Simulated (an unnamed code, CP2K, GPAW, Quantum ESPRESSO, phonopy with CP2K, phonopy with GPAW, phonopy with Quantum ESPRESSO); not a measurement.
## Al3W (Pm-3m): modes at Γ in several programs

Aim: the zone-centre modes of Al3W (Pm-3m) from the forces on displaced atoms, in more than one program.

Program: the unnamed code. Level of theory: DFT PBE, scalar-relativistic, plane waves, PAW (first level). Results are calculated unless marked as measured.

The structure was built from a prototype and need not be the compound's stable phase.

## 1. Starting point

Symmetry: Pm-3m, No. 221, cubic system. The conventional cell has a = 3.972 Å, b = 3.972 Å, c = 3.972 Å, α = 90.00°, β = 90.00°, γ = 90.00°. Nearest to W lie 12 Al at 2.81 Å. Al has 4 W at 2.81 Å and 8 Al at 2.81 Å nearest. Farther neighbours are not listed.

## 2. A first look

A cheap run with smearing and empty bands tells whether the crystal has a gap, which sets the smearing width and the k meshes later on.

Input file input.yaml:

```yaml
crystal:
  lattice:
    - [3.97247773, 0.0, 0.0]
    - [0.0, 3.97247773, 0.0]
    - [0.0, 0.0, 3.97247773]
  atoms:
    - { symbol: W, position: [0.0, 0.0, 0.0] }
    - { symbol: Al, position: [0.0, 0.5, 0.5] }
    - { symbol: Al, position: [0.5, 0.0, 0.5] }
    - { symbol: Al, position: [0.5, 0.5, 0.0] }
kpoints:
  mp_grid: { grid: [4, 4, 4] }
hamiltonian:
  xc: pbe
scf:
  occupations: { method: gaussian, width: 0.1 }
output:
  forces: true
  stress: true
  eigenvalues: true
```

Run with:

```
$ dft run input.yaml --threads 2 --pin off --max-ram 5120MiB --backend cpu --events-out ev --progress --plain --runs-dir out
```

Numbers of over 12 decimals in the logs are rounded to 6 here.

Output:

```text
Engine: dft, aarch64-unknown-linux-gnu
Pseudopotentials: kind: paw
Pseudopotential: W, paw, valence charge 14, recommended cutoff 420 eV (normal), W.paw
Pseudopotential: Al, paw, valence charge 3, recommended cutoff 420 eV (normal), Al.paw
Functional definition: PBE
  parameter kappa = 0.804
  parameter beta = 0.066725
  exchange = pbe_x(kappa = kappa, mu = beta*pi^2/3)
  correlation = pbe_c(beta = beta)
Crystal: 4 atoms, lattice volume = 62.688 Å³
Basis set: ecut = 420 eV, 1237 PW (Γ), exchange–correlation on 54×54×54 points (8 copies of the dense FFT grid, shifted against one another)
Bands: 16, of which v1, the nominal top of the filled ones, is band 12 counted from 1 (11 counted from 0)
Symmetry: 48 space group operations
Space group: Pm-3m (ITA 221), of the structure as read, at distance tolerance 4.0e-5 Å
k-points: 10 of 64
Non-local potential: W, projectors of the file, l = 0: 3, l = 1: 2, l = 2: 2, l = 3: 1
[...]
E_closure    = -0.000000  (closes the sum)
  Σ components = -11997.122747   (vs F -11997.122747, Δ=0.00e0)
--- Forces (eV/Å), atoms counted from 1 ---
  atom   1  W      0.00000000     0.00000000     0.00000000
  atom   2  Al     0.00000000     0.00000000     0.00000000
  atom   3  Al    -0.00000000     0.00000000     0.00000000
  atom   4  Al    -0.00000000    -0.00000000    -0.00000000
  max |Σ_I F_I| component: 6.08e-31 eV/Å
--- Stress (GPa, compression-positive) ---
       -3.256642       0.000000       0.000000
        0.000000      -3.256642       0.000000
        0.000000       0.000000      -3.256642
  P = ⅓ Tr σ = -3.2566 GPa (-32.566 kbar)
--- Band table (eV; the first three rows and the last of 10) ---
  k-point 0: bands = [... 8 lower, 9.9318, 9.9318, 11.2247, 11.2247, 11.2247, 12.1205, 17.0436, 17.0436]
  k-point 1: bands = [... 8 lower, 9.3305, 10.2986, 11.3614, 12.0100, 12.0100, 13.9646, 14.5457, 17.0378]
  k-point 2: bands = [... 8 lower, 8.9447, 11.5101, 12.1822, 12.8191, 12.8191, 13.1007, 13.2178, 15.6674]
  k-point 9: bands = [... 8 lower, 8.6295, 8.6295, 8.6295, 10.6476, 12.6486, 12.6486, 15.3803, 15.3803]
[key lines of the parts left out:]
SCF converged after 6 iterations
Free energy (F): -11997.122747 eV
Fermi energy:    12.134608 eV
```

The job ended after 0.6 s (2 threads of Arm Neoverse V1, shared host; peak memory 0.28 GiB; 1 s of CPU time).

Numbers from this step:

| Item | Value |
| --- | --- |
| pressure | -3.257 GPa |
| volume per atom | 15.67 Å³ |
| gap on the k-mesh | 0 eV |

No gap opens on this mesh, so smearing is kept; the start stands at -3.3 GPa.

## 3. Relaxation

Harmonic phonons need atoms free of forces, and the cell at zero pressure is wanted, so the reference level first brings cell and atoms to rest.

input.yaml, the sections that differ from step 2:

```yaml
kpoints:
  mp_grid: { grid: [10, 10, 10] }
output:
  forces: true
  stress: true
  eigenvalues: true
  write_density: true
  write_potential: true
  elf: true
  volumetric_format: npy
relax:
  adjacent_minimum: "off"
  f_tol: 0.005
  max_steps: 80
  cell: { stress_tol: 0.05 }
# crystal, hamiltonian, scf: as in step 2
```

Output:

```text
[...]
Crystal: 4 atoms, lattice volume = 62.688 Å³
Basis set: ecut = 420 eV, 1237 PW (Γ), exchange–correlation on 54×54×54 points (8 copies of the dense FFT grid, shifted against one another)
Bands: 16, of which v1, the nominal top of the filled ones, is band 12 counted from 1 (11 counted from 0)
Symmetry: 48 space group operations
[...]
k-points: 56 of 1000
[...]
SCF iter   1: F=—  HF=-11997.067088 eV  |F-HF|=—  |Δ(HF+E_count)|=         —  Δρ=6.27e-3  dr2=2.14e-2  ethr=1.77e-3  ⟨swp⟩=5.8  Hψ=5186  notcnv=0
[...]
SCF iter   6: F=-11997.064067 eV  HF=-11997.064067 eV  |F-HF|=8.31e-9  |Δ(HF+E_count)|=   1.15e-7  Δρ=3.85e-6  dr2=1.16e-8  ethr=4.35e-10  ⟨swp⟩=8.9  Hψ=5934  notcnv=0
SCF 1 converged in 6 iterations: F = -11997.064067 eV  dr2 = 1.16e-8
[...]
relax step   1: F+E_penalty+E_count = -11997.06406662 eV  Δ(F+E_penalty+E_count) = +0.000e0 eV  max|allowed force component| = 1.226e-30 eV/Å  Δτ_max = 0.0000 Å  P = -3.133 GPa  Ω = 62.688 Å³  (6 SCF iters, dr2 threshold 1.00e-7 eV, accepted)
[...]
relax step   2: F+E_penalty+E_count = -11997.07170412 eV  Δ(F+E_penalty+E_count) = -7.638e-3 eV  max|allowed force component| = 6.739e-31 eV/Å  Δτ_max = 0.0000 Å  P = +2.481 GPa  Ω = 60.212 Å³  energy of the carried Pulay correction = +1.103e-3 eV  (5 SCF iters, dr2 threshold 4.00e-7 eV, accepted)
[...]
relax step   4: F+E_penalty+E_count = -11997.07910917 eV  Δ(F+E_penalty+E_count) = -2.682e-5 eV  max|allowed force component| = 1.182e-30 eV/Å  Δτ_max = 0.0000 Å  P = -0.002 GPa  Ω = 61.245 Å³  energy of the carried Pulay correction = +6.378e-4 eV  (3 SCF iters, dr2 threshold 1.90e-8 eV, accepted)
[...]
relax step   5: F+E_penalty+E_count = -11997.07852157 eV  Δ(F+E_penalty+E_count) = +5.876e-4 eV  max|allowed force component| = 1.592e-30 eV/Å  Δτ_max = 0.0000 Å  P = -0.018 GPa  Ω = 61.245 Å³  stress off target by 1.76e-2 GPa  SCF on the basis re-selected at this cell (its energy is not comparable with the rows above)  (5 SCF iters)
basis re-selected at this cell: Δ(F+E_penalty+E_count) = +5.876e-4 eV, ΔP = -0.015 GPa vs the last step (what re-selecting the basis moved, of the pressure what is left beyond the Pulay correction that the steps carried, after the strain that the cell walked since its last selection, with what the two solves' SCF thresholds leave and, on support functions, any second-order correction that the steps lacked; it is no m [...]
SCF converged after 5 iterations
Free energy (F): -11997.078522 eV
[...]
Internal energy: -11997.064112 eV  (E = F + TS)
E sigma→0 (E₀):  -11997.071317 eV
Entropy (-TS):   -0.014410 eV (-3.602 meV/atom)
Fermi energy:    12.477819 eV
[...]
--- Stress (GPa, compression-positive) ---
       -0.017611      -0.000000      -0.000000
       -0.000000      -0.017611       0.000000
       -0.000000       0.000000      -0.017611
  P = ⅓ Tr σ = -0.0176 GPa (-0.176 kbar)
--- Band table (eV; the first three rows and the last of 56) ---
  k-point 0: bands = [... 8 lower, 10.2379, 10.2379, 11.5390, 11.5390, 11.5390, 12.4564, 17.6138, 17.6138]
  k-point 1: bands = [... 8 lower, 10.0771, 10.1310, 11.5654, 11.7239, 11.7239, 13.0290, 16.5976, 17.7630]
  k-point 2: bands = [... 8 lower, 9.7637, 10.3338, 11.6366, 12.1220, 12.1220, 13.9885, 15.4991, 17.8144]
  k-point 55: bands = [... 8 lower, 8.9146, 8.9146, 8.9146, 11.0005, 13.0259, 13.0259, 15.8566, 15.8566]
--- Relaxed structure (4 steps of the walk, 4 accepted, 1 SCFs on fresh bases) ---
  F+E_penalty+E_count = -11997.07852157 eV   max|allowed force component| = 1.592e-30 eV/Å   (the final SCF, on the basis selected at the relaxed cell)
  cell:  # Å, volume = 61.2448 Å³
    - [3.941755, 0, 0]
    - [0, 3.941755, 0]
    - [0, 0, 3.941755]
  atoms:
    - { symbol: W, position: [0, 0, 0] }
    - { symbol: Al, position: [0, 0.5, 0.5] }
    - { symbol: Al, position: [0.5, 0, 0.5] }
    - { symbol: Al, position: [0.5, 0.5, 0] }
```

Elapsed: 11 s, on 2 threads; peak memory 0.36 GiB.

Step by step:

| step | energy less that of the first step (eV) | largest force component (eV/Å) | pressure (GPa) | volume (Å³) |
| --- | --- | --- | --- | --- |
| 1 | 0.0000 | 0.0000 | -3.13 | 62.69 |
| 2 | -0.0076 | 0.0000 | 2.48 | 60.21 |
| 3 | -0.0150 | 0.0000 | -0.09 | 61.28 |
| 4 | -0.0150 | 0.0000 | 0.00 | 61.24 |
| 5* | -0.0145 | 0.0000 | -0.02 | 61.24 |

Relaxation steps marked * repeat the geometry before them on a plane-wave basis chosen anew for their cell, so energy and pressure can jump there.

Forces are held to the 48 operations that the run works with; a distortion that breaks them can't arise in this run.

| conventional cell, symmetrised | before | after | change |
| --- | --- | --- | --- |
| a (Å) | 3.972 | 3.942 | -0.8 % |
| b (Å) | 3.972 | 3.942 | -0.8 % |
| c (Å) | 3.972 | 3.942 | -0.8 % |
| volume (Å³/atom) | 15.67 | 15.31 | -2.3 % |

The relaxed structure:

```xyz
4
Lattice="3.9418 0.0000 0.0000 0.0000 3.9418 0.0000 0.0000 0.0000 3.9418" Properties=species:S:1:pos:R:3 pbc="T T T"
W     0.0000    0.0000    0.0000
Al    0.0000    1.9709    1.9709
Al    1.9709    0.0000    1.9709
Al    1.9709    1.9709    0.0000
```

Numbers from this step:

```yaml
pressure: -0.01761 GPa
volume_per_atom: 15.31 Å³
```

## 4. Tight relaxation

Linear response wants forces and stress near zero, so the relaxation is tightened. Mesh or smearing change with it, which can move the cell a little.

input.yaml, the sections that differ from step 3:

```yaml
crystal:
  lattice:
    - [3.9417553046, 0.0, 0.0]
    - [0.0, 3.9417553046, 0.0]
    - [0.0, 0.0, 3.9417553046]
  atoms:
    - { symbol: W, position: [0.0, 0.0, 0.0] }
    - { symbol: Al, position: [0.0, 0.5, 0.5] }
    - { symbol: Al, position: [0.5, 0.0, 0.5] }
    - { symbol: Al, position: [0.5, 0.5, 0.0] }
scf:
  occupations: { method: methfessel_paxton, width: 0.15 }
relax:
  adjacent_minimum: "off"
  f_tol: 0.001
  max_steps: 60
  cell: { stress_tol: 0.01 }
# kpoints, hamiltonian, output: as in step 3
```

Output:

```text
[...]
Crystal: 4 atoms, lattice volume = 61.245 Å³
Basis set: ecut = 420 eV, 1213 PW (Γ), exchange–correlation on 54×54×54 points (8 copies of the dense FFT grid, shifted against one another)
Bands: 16, of which v1, the nominal top of the filled ones, is band 12 counted from 1 (11 counted from 0)
Symmetry: 48 space group operations
[...]
k-points: 56 of 1000
[...]
SCF iter   1: F=—  HF=-11997.073766 eV  |F-HF|=—  |Δ(HF+E_count)|=         —  Δρ=6.23e-3  dr2=1.95e-2  ethr=1.77e-3  ⟨swp⟩=5.7  Hψ=5192  notcnv=0
[...]
SCF iter   6: F=-11997.070895 eV  HF=-11997.070895 eV  |F-HF|=1.43e-8  |Δ(HF+E_count)|=   9.89e-8  S|Δr|=    0.00e0  Δρ=4.24e-6  dr2=1.74e-8  ethr=4.35e-10  ⟨swp⟩=8.8  Hψ=6012  notcnv=0
SCF 1 converged in 6 iterations: F = -11997.070895 eV  dr2 = 1.74e-8
[...]
relax step   1: F+E_penalty+E_count = -11997.07089475 eV  Δ(F+E_penalty+E_count) = +0.000e0 eV  max|allowed force component| = 5.526e-31 eV/Å  Δτ_max = 0.0000 Å  P = -0.029 GPa  Ω = 61.245 Å³  (6 SCF iters, dr2 threshold 1.00e-7 eV, accepted)
[...]
relax step   2: F+E_penalty+E_count = -11997.07090451 eV  Δ(F+E_penalty+E_count) = -9.760e-6 eV  max|allowed force component| = 5.138e-30 eV/Å  Δτ_max = 0.0000 Å  P = +0.018 GPa  Ω = 61.224 Å³  energy of the carried Pulay correction = +9.068e-6 eV  (4 SCF iters, dr2 threshold 2.10e-9 eV, accepted)
[...]
relax step   4: F+E_penalty+E_count = -11997.07088473 eV  Δ(F+E_penalty+E_count) = +1.674e-5 eV  max|allowed force component| = 2.455e-31 eV/Å  Δτ_max = 0.0000 Å  P = -0.000 GPa  Ω = 61.232 Å³  stress off target by 1.53e-4 GPa  SCF on the basis re-selected at this cell (its energy is not comparable with the rows above)  (7 SCF iters)
[...]
SCF converged after 7 iterations
Stability not checked: this state was not tested for a lower state beside it, because cold or Methfessel-Paxton smearing, or corrected tetrahedra, fill the levels in a way that the test cannot read (fill_not_monotonic; see scf.lower_state_search)
Free energy (F): -11997.070885 eV
[...]
Internal energy: -11997.072481 eV  (E = F + TS)
E sigma→0 (E₀):  -11997.071284 eV
Entropy (-TS):   0.001596 eV (0.399 meV/atom)
Fermi energy:    12.484010 eV
[...]
--- Stress (GPa, compression-positive) ---
       -0.000153       0.000000       0.000000
        0.000000      -0.000153       0.000000
        0.000000       0.000000      -0.000153
  P = ⅓ Tr σ = -0.0002 GPa (-0.002 kbar)
--- Band table (eV; the first three rows and the last of 56) ---
  k-point 0: bands = [... 8 lower, 10.2404, 10.2404, 11.5423, 11.5423, 11.5423, 12.4583, 17.6188, 17.6188]
  k-point 1: bands = [... 8 lower, 10.0797, 10.1335, 11.5688, 11.7272, 11.7272, 13.0311, 16.6020, 17.7679]
  k-point 2: bands = [... 8 lower, 9.7663, 10.3364, 11.6400, 12.1252, 12.1252, 13.9910, 15.5032, 17.8182]
  k-point 55: bands = [... 8 lower, 8.9175, 8.9175, 8.9175, 11.0043, 13.0298, 13.0298, 15.8608, 15.8608]
--- Relaxed structure (3 steps of the walk, 3 accepted, 1 SCFs on fresh bases) ---
[...]
cell:  # Å, volume = 61.2322 Å³
    - [3.941487, 0, 0.0]
    - [0, 3.941487, 0.0]
    - [0.0, 0.0, 3.941487]
  atoms:
    - { symbol: W, position: [0, 0, 0] }
    - { symbol: Al, position: [0, 0.5, 0.5] }
    - { symbol: Al, position: [0.5, 0, 0.5] }
    - { symbol: Al, position: [0.5, 0.5, 0] }
```

Run time: 8.4 s. Hardware: 2 threads; peak memory 0.36 GiB.

Little changed from the start: no atom moved by 0.005 Å and no cell edge by 0.1 %.

Numbers from this step:

```
pressure : -1.53e-4 GPa
```

The pressure is down to 1.5e-4 GPa, small enough for phonons.

## 5. Reference phonons by linear response

Linear response needs no supercell and no finite shift, so it serves as the reference.

Input file input.yaml:

```yaml
crystal:
  lattice:
    - [3.9414865918, 0.0, 0.0]
    - [0.0, 3.9414865918, 0.0]
    - [0.0, 0.0, 3.9414865918]
  atoms:
    - { symbol: W, position: [0.0, 0.0, 0.0] }
    - { symbol: Al, position: [0.0, 0.5, 0.5] }
    - { symbol: Al, position: [0.5, 0.0, 0.5] }
    - { symbol: Al, position: [0.5, 0.5, 0.0] }
kpoints:
  mp_grid: { grid: [10, 10, 10] }
hamiltonian:
  xc: pbe
scf:
  occupations: { method: fermi_dirac, width: 0.1 }
output:
  eigenvalues: true
phonons:
  method: dfpt
```

Output:

```text
zone centre: on kpoints.mp_grid the ground state, and the responses unless they are solved on pairs of k-points, stand on 216 of the mesh's 1000 k-points, reduced under 8 symmetry operations, with k and −k counted as one. Each operation leaves every solved displacement unchanged or reverses it
[...]
Crystal: 4 atoms, lattice volume = 61.232 Å³
Basis set: ecut = 420 eV, 1213 PW (Γ), exchange–correlation on 54×54×54 points (8 copies of the dense FFT grid, shifted against one another)
Bands: 16, of which v1, the nominal top of the filled ones, is band 12 counted from 1 (11 counted from 0)
Symmetry: 48 space group operations
k-points: 216 of 1000 (irreducible under 8 space group operations)
[...]
SCF iter   1: F=—  HF=-11997.123135 eV  |F-HF|=—  |Δ(HF+E_count)|=         —  Δρ=6.06e-3  dr2=1.96e-2  ethr=1.77e-3  ⟨swp⟩=6.0  Hψ=20342  notcnv=0
[...]
SCF iter   8: F=-11997.120415 eV  HF=-11997.120415 eV  |F-HF|=9.09e-12  |Δ(HF+E_count)|=  3.09e-11  Δρ=5.19e-8  dr2=1.80e-12  ethr=1.00e-12  ⟨swp⟩=5.6  Hψ=14300  notcnv=0
SCF 1 converged in 8 iterations: F = -11997.120415 eV  dr2 = 1.80e-12
[...]
DFPT response loops at Γ: preconditioner auto → Kerker (q_TF=auto, 2.317 Å⁻¹) (partly filled bands, converged f_vac=0.000); β = 1.00, the filter's whole step (`scf.mixing.beta` (0.50) is not read by the response loops under this deck's `scf.mixing.preconditioner`; to damp them name `kerker` or `kerker_dos`, under which they read `scf.mixing.beta`, and type it under 1.00, their step now; both keys bind the ground state too); Broyden in place of MSR1
SCF converged after 8 iterations
Free energy (F): -11997.120415 eV
[...]
Internal energy: -11997.020743 eV  (E = F + TS)
E sigma→0 (E₀):  -11997.070579 eV
Entropy (-TS):   -0.099672 eV (-24.918 meV/atom)
Fermi energy:    12.462973 eV
[...]
--- Band table (eV; the first three rows and the last of 216) ---
  k-point 0: bands = [... 8 lower, 10.2411, 10.2411, 11.5422, 11.5422, 11.5422, 12.4615, 17.6203, 17.6203]
  k-point 1: bands = [... 8 lower, 10.0803, 10.1342, 11.5686, 11.7272, 11.7272, 13.0339, 16.6023, 17.7694]
  k-point 2: bands = [... 8 lower, 9.7667, 10.3369, 11.6399, 12.1253, 12.1253, 13.9935, 15.5034, 17.8189]
  k-point 215: bands = [... 8 lower, 8.9164, 8.9164, 8.9164, 11.0028, 13.0300, 13.0300, 15.8627, 15.8627]
--- Phonons (Γ-DFPT): 3 representative perturbations + reference, on 216 of 1000 k-points (Σ response iterations 9) ---
  k mesh reduced under 8 symmetry operations, with k and −k counted as one. Each operation leaves every solved displacement unchanged or reverses it
  ASR residual: 5.134e-4 → 0.000e0 eV/Å²; symmetrization residual: 2.547e-6 eV/Å²
  ASR residual per site (eV/Å²): 5.13e-4 8.94e-5 8.94e-5 8.94e-5
  Γ frequencies (cm⁻¹): 0.00 0.00 0.00 181.34 181.34 181.34 267.23 267.23 267.23 340.08 340.08 340.08
  non-analytic LO–TO correction: not included (Born effective charges unavailable; polar crystals: no LO–TO splitting at Γ)
```

The job ended after 45 s (2 threads; peak memory 0.9 GiB).

Numbers from this step:

```yaml
sum_rule_residual_before_enforcement: 5.13e-4 eV/Å²
highest_optical_zone_centre_mode_no_lo_to_term: 340.1 cm⁻¹
lowest_optical_zone_centre_mode: 181.3 cm⁻¹
```

No LO-TO term; unit eigenvectors of the mass-weighted matrix. Modes at Γ, with each element's share of the kinetic energy:

| mode | frequency (cm⁻¹) | symmetry | W % | Al % |
| --- | --- | --- | --- | --- |
| 1 | 0.0 | T1u | 69 | 31 |
| 2 | 0.0 | T1u | 69 | 31 |
| 3 | 0.0 | T1u | 69 | 31 |
| 4 | 181.3 | T1u | 29 | 71 |
| 5 | 181.3 | T1u | 29 | 71 |
| 6 | 181.3 | T1u | 29 | 71 |
| 7 | 267.2 | T2u | 0 | 100 |
| 8 | 267.2 | T2u | 0 | 100 |
| 9 | 267.2 | T2u | 0 | 100 |
| 10 | 340.1 | T1u | 2 | 98 |
| 11 | 340.1 | T1u | 2 | 98 |
| 12 | 340.1 | T1u | 2 | 98 |

Displacements in mode 6 (181.3 cm⁻¹), the largest set to 1:
```
W1  -0.01 -0.32 -0.15
Al2  0.05  0.58  0.27
Al3  0.03  1.00  0.27
Al4  0.03  0.58  0.48
```

Displacements in mode 12 (340.1 cm⁻¹), the largest set to 1:
```
W1   0.00 -0.03  0.07
Al2  0.00  0.32 -0.74
Al3  0.00 -0.43 -0.74
Al4  0.00  0.32  1.00
```

The lowest optical mode at Γ lies at 181 cm⁻¹.

## 6. The level's own cell, Quantum ESPRESSO PBE

A level has its own equilibrium cell, which is sought here; levels that aren't relaxed below take the first one's cell. Plane waves with JTH PAW potentials: the basis doesn't move with the atoms and converges with the cutoff.

This step: DFT PBE, scalar-relativistic, plane waves, JTH PAW pseudopotentials (Quantum ESPRESSO 7.5).

Input file relax.py:

```python
import os
import numpy as np
from ase.io import read, write
from ase.calculators.espresso import Espresso, EspressoProfile
from ase.constraints import FixSymmetry
from ase.optimize import BFGS
from ase.filters import FrechetCellFilter

def calculator(label):
    return Espresso(profile=EspressoProfile(command='mpirun -n 2 pw.x -nk 2', pseudo_dir=os.path.abspath('pseudo')), directory=label,
                    pseudopotentials={'W': 'W.upf', 'Al': 'Al.upf'}, kpts=(10, 10, 10),
                    input_data=dict(ecutwfc=40.0, ecutrho=200.0, occupations='smearing', smearing='fd', degauss=0.00735, conv_thr=1e-10,
                                    mixing_beta=0.7, electron_maxstep=200, tprnfor=True, tstress=True))

atoms = read('POSCAR')
atoms.set_constraint(FixSymmetry(atoms, symprec=1e-3))
atoms.calc = calculator('relax')
opt = BFGS(FrechetCellFilter(atoms), trajectory='relax.traj')
if not opt.run(fmax=0.002, steps=80):
    raise RuntimeError('relaxation not converged')
print('cell', atoms.cell.cellpar().round(4), 'volume per atom', round(atoms.get_volume() / len(atoms), 4))
```

Input file POSCAR:

```
W  Al
 1.0000000000000000
     3.9414865918087094    0.0000000000000000    0.0000000000000000
     0.0000000000000000    3.9414865918087094    0.0000000000000000
     0.0000000000000000    0.0000000000000000    3.9414865918087094
 W   Al 
   1   3
Direct
 -0.0000000000000000  0.0000000000000000 -0.0000000000000000
  0.0000000000000000  0.5000000000000000  0.5000000000000000
  0.5000000000000000 -0.0000000000000000  0.5000000000000000
  0.5000000000000000  0.5000000000000000  0.0000000000000000
```

Run with:

```
$ python relax.py
```

Output:

```text
[clock times left out]
Step          Energy          fmax
BFGS:    0   -11956.011871        0.005172
BFGS:    1   -11956.011832        0.004750
BFGS:    2   -11956.011824        0.003610
BFGS:    3   -11956.011853        0.000070
cell [ 3.9409  3.9409  3.9409 90.     90.     90.    ] volume per atom 15.3018
```

Little changed from the start: no atom moved by 0.005 Å and no cell edge by 0.1 %.

Numbers from this step:

- volume per atom: 15.30 Å³

Its volume is that of the first level within 0.05 %.

[end of part 1 of 3]

[Host names and launcher messages were left out of these logs when they were recorded.]

[Logs are printed without paths, hosts, clocks, repeated set-up lines and the standing remarks that a program may print on its own settings, such as how far it seeks lower states.]

[Hosts, paths, dates, database ids (printed as entryN), source tags and the programs' standing remarks are cut or masked in the printed files.]
